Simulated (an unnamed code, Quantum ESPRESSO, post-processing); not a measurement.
# Screening and band shifts of F-GaN-H chair, 1 layer, part 2 of 2

Aim: how F-GaN-H chair, 1 layer screens a field along its normal, and what the field does to its bands.

Quantum ESPRESSO 7.5; plane-wave DFT, RPBE, GBRV ultrasoft pseudopotentials made under PBE; geometry and cross-check by the unnamed code with PAW datasets.

So far. Step 13 (Band structure: field 0.3 V/Å): Along this path the valence top lies at Γ and the conduction bottom at Γ. Step 14 (Density by pp.x): The density integrates to 32.000 electrons, as the 32 of the input ask.

## 17. Polarisability from the dipole between 0 and 0.1 V/A

This step gave:

| Item | Value |
| --- | --- |
| change of slope in the vacuum | 0.10000 eV/Å |
| polarisability a cell | 2.464 Å³ |
| sheet polarisability 4πα/A | 3.356 Å |

Change of the potential energy, second field less first against z:

z (Å), change of the potential energy, second field less first (eV) and a bar from the least value:
```
      0.0     -0.410 #######
      0.5     -0.787 
      1.0     -0.737 #
      1.5     -0.687 ##
      2.0     -0.637 ###
      2.5     -0.587 ####
      3.0     -0.537 #####
      3.5     -0.487 ######
      4.0     -0.437 #######
      4.5     -0.387 ########
      5.0     -0.337 #########
      5.5     -0.288 ##########
      6.0     -0.238 ###########
      6.5     -0.188 ###########
      7.0     -0.140 ############
      7.5     -0.094 #############
      8.0     -0.055 ##############
      8.5     -0.028 ###############
      9.0     -0.014 ###############
      9.5     -0.005 ###############
     10.0      0.000 ###############
     10.5      0.013 ###############
     11.0      0.033 ################
     11.5      0.048 ################
     12.0      0.065 ################
     12.5      0.090 #################
     13.0      0.130 ##################
     13.5      0.178 ###################
     14.0      0.227 ###################
     14.5      0.277 ####################
     15.0      0.327 #####################
     15.5      0.377 ######################
     16.0      0.427 #######################
     16.5      0.477 ########################
     17.0      0.527 #########################
     17.5      0.577 ##########################
     18.0      0.627 ###########################
     18.5      0.677 ############################
     19.0      0.727 #############################
     19.5      0.777 ##############################
     20.0      0.492 #########################
```

## 18. Dipole against field

The dipole along the normal, dipole moment by applied field:

```
applied field (V/Å)  dipole along the normal, dipole moment (e·Å)
              0.000                                        -0.375
              0.100                                        -0.358
              0.200                                        -0.340
              0.300                                        -0.323
```

## 19. The same in the unnamed code: field 0.1 V/Å

A second code with its own PAW datasets, on the same atoms.

Level of this step: plane-wave DFT, PBE, unnamed-code PAW (unnamed code).

input.yaml

```yaml
crystal:
  lattice:
    - [3.264010058, 0.0, 0.0]
    - [-1.632005029, 2.8267156284, 0.0]
    - [0.0, 0.0, 20.4533333333]
  atoms:
    - { symbol: H, position: [0.6666666667, 0.3333333333, 0.4154888642] }
    - { symbol: "N", position: [0.6666666667, 0.3333333333, 0.4656590913] }
    - { symbol: Ga, position: [0.3333333333, 0.6666666667, 0.4982103641] }
    - { symbol: F, position: [0.3333333333, 0.6666666667, 0.582995005] }
kpoints:
  mp_grid: { grid: [12, 12, 1] }
hamiltonian:
  xc: pbe
scf:
  occupations: { method: fermi_dirac, width: 0.054 }
  convergence: { dr2_threshold: 1.0e-09 }
efield:
  axis: 3
  dipole_correction: true
  ramp_position: 0.97
  ramp_width: 0.04
  amplitude: 0.1
output:
  write_potential: true
  write_density: true
  volumetric_format: npy
```

The run is started by

```bash
$ dft run input.yaml --threads 4 --pin off --max-ram 8192MiB --backend cpu --events-out ev --progress --plain --runs-dir out
```

The job ended after 5.6 s (4 threads of Arm Neoverse N1, shared host; peak memory 0.43 GiB).

Numbers from this step:

| Item | Value |
| --- | --- |
| free energy | -4992.3825 eV |
| Fermi energy | -3.563 eV |
| gap by band count | 2.199 eV |
| dipole along the normal | -0.3518 e·Å |

At 0.1 V/Å the unnamed code's dipole is -0.3518 e Å against -0.3575 from pw.x, under another functional.

## 20. The same in the unnamed code: field -0.1 V/Å

input.yaml is the input of step 19 with these lines changed:

```diff
@@ -22,3 +22,3 @@
   ramp_width: 0.04
-  amplitude: 0.1
+  amplitude: -0.1
 output:
```

Run time: 6.1 s. Hardware: 4 threads; peak memory 0.42 GiB; 22 s of CPU time.

This step gave:

- free energy: -4992.4563 eV
- Fermi energy: -3.515 eV
- gap by band count: 2.445 eV
- dipole along the normal: -0.3861 e·Å

## 21. Dipole against field, the unnamed code

Table of dipole along the normal, dipole moment by applied field:

```csv
applied field (V/Å),"dipole along the normal, dipole moment (e·Å)"
-0.1000,-0.386
0.0000,-0.369
0.1000,-0.352
```

## 22. SCF with pw.x, with degauss = 0.002 and conv_thr = 1e-10

How much does a setting matter? One run is repeated with a change.

Level of this step: plane-wave DFT, RPBE, GBRV ultrasoft pseudopotentials made under PBE (Quantum ESPRESSO 7.5). input_dft overrides the functional of the files.

f1.w0.in

```
&control
  prefix = 'f1.w0'
  outdir = './out'
  pseudo_dir = './pseudo'
  calculation = 'scf'
  tprnfor = .true.
  tefield = .true.
  dipfield = .true.
/
&system
  ibrav = 0
  nat = 4
  ntyp = 4
  ecutwfc = 40
  ecutrho = 200
  input_dft = 'rpbe'
  occupations = 'smearing'
  smearing = 'fd'
  degauss = 0.002
  edir = 3
  emaxpos = 0.97
  eopreg = 0.04
  eamp = 0.00194469
/
&electrons
  conv_thr = 1e-10
  mixing_beta = 0.4
  electron_maxstep = 120
  mixing_mode = 'plain'
/
ATOMIC_SPECIES
  H   1.0080  h_pbe_v1.4.uspp.F.UPF
  N   14.0070  n_pbe_v1.2.uspp.F.UPF
  Ga  69.7230  ga_pbe_v1.4.uspp.F.UPF
  F   18.9984  f_pbe_v1.4.uspp.F.UPF
CELL_PARAMETERS angstrom
  3.26401005795799 0.00000000000000 -0.00000000000000
  -1.63200502897899 2.82671562839953 0.00000000000000
  -0.00000000000000 -0.00000000000000 20.45333333330000
ATOMIC_POSITIONS crystal
  H   0.666666666667 0.333333333333 0.415488864226
  N   0.666666666667 0.333333333333 0.465659091300
  Ga  0.333333333333 0.666666666667 0.498210364057
  F   0.333333333333 0.666666666667 0.582995005018
K_POINTS automatic
  12 12 1 0 0 0
```

The run is started by

```bash
$ OMP_NUM_THREADS=1 mpirun -n 4 pw.x -nk 4 -in f1.w0.in > f1.w0.out
```

Beside the run it was changed from:

```csv
quantity,this run,unchanged run,difference
dipole along the normal (e·Å),-0.3575,-0.3575,2.1e-5
free energy (eV),-6606.576,-6606.576,0
SCF iterations,13,6,
```

The free energy moves by +0 meV an atom.

This run starts from superposed atoms, the unchanged one from a saved density, so their iteration counts don't compare.

The physical values in this table stay within 0.05 %.

## 23. By hand

α = Δp/E = (-0.35751 − (-0.37462)) e Å / 0.1 V/Å = 0.1711 e Å²/V; times e/(4πε₀) = 14.40 V Å this is 2.464 Å³. With A = 9.226 Å², 4πα/A = 3.356 Å.

## 24. What came out

| Quantity | Value |
| --- | --- |
| polarisability along the normal, a cell | 2.46 Å³ |
| sheet polarisability 4πα/A | 3.36 Å |
| dipole without a field | -0.375 e·Å |
| Kohn-Sham ionisation potential, upper face | 10.98 eV |
| gap along the path at 0 V/Å | 2.26 eV |
| gap along the path at 0.2 V/Å | 1.91 eV |
| gap along the path at 0.3 V/Å | 1.65 eV |

In words: The sheet answers a field with a polarisability of 2.46 Å³ a cell, or 4πα/A = 3.36 Å (RPBE, GBRV ultrasoft (made under PBE)). In pw.x the dipole follows the field linearly over the range tried. A perfect conductor 3.36 Å thick would screen alike; the outer atoms lie 3.43 Å apart. At 0.1 V/Å the sheet takes 0.336 eV off the potential drop. At 0.2 V/Å the gap along the path goes from 2.26 to 1.91 eV. Quantum ESPRESSO and the unnamed code give 2.464 and 2.470 Å³ for the polarisability (pw.x from 0 and 0.1 V/Å, the unnamed code from ±0.1 V/Å, under PBE), which agree. The ions stay at their zero-field places, so this is the electrons' response alone. Semilocal gaps are too small, and in strong fields empty levels can belong to the vacuum. Spin-orbit coupling is left out; depending on the atoms that carry the levels of interest, it can split and shift them by some tens of meV.

[Logs are printed without paths, hosts, clocks, repeated set-up lines and the standing remarks that a program may print on its own settings, such as how far it seeks lower states.]

[Hosts, paths, dates, database ids (printed as entryN), source tags and the programs' standing remarks are cut or masked in the printed files.]

[Maps of the electrostatic potential energy from the unnamed code leave out the sawtooth potential of an applied field or a dipole correction, so their vacuum need not be flat; planar profiles and work functions include it.]
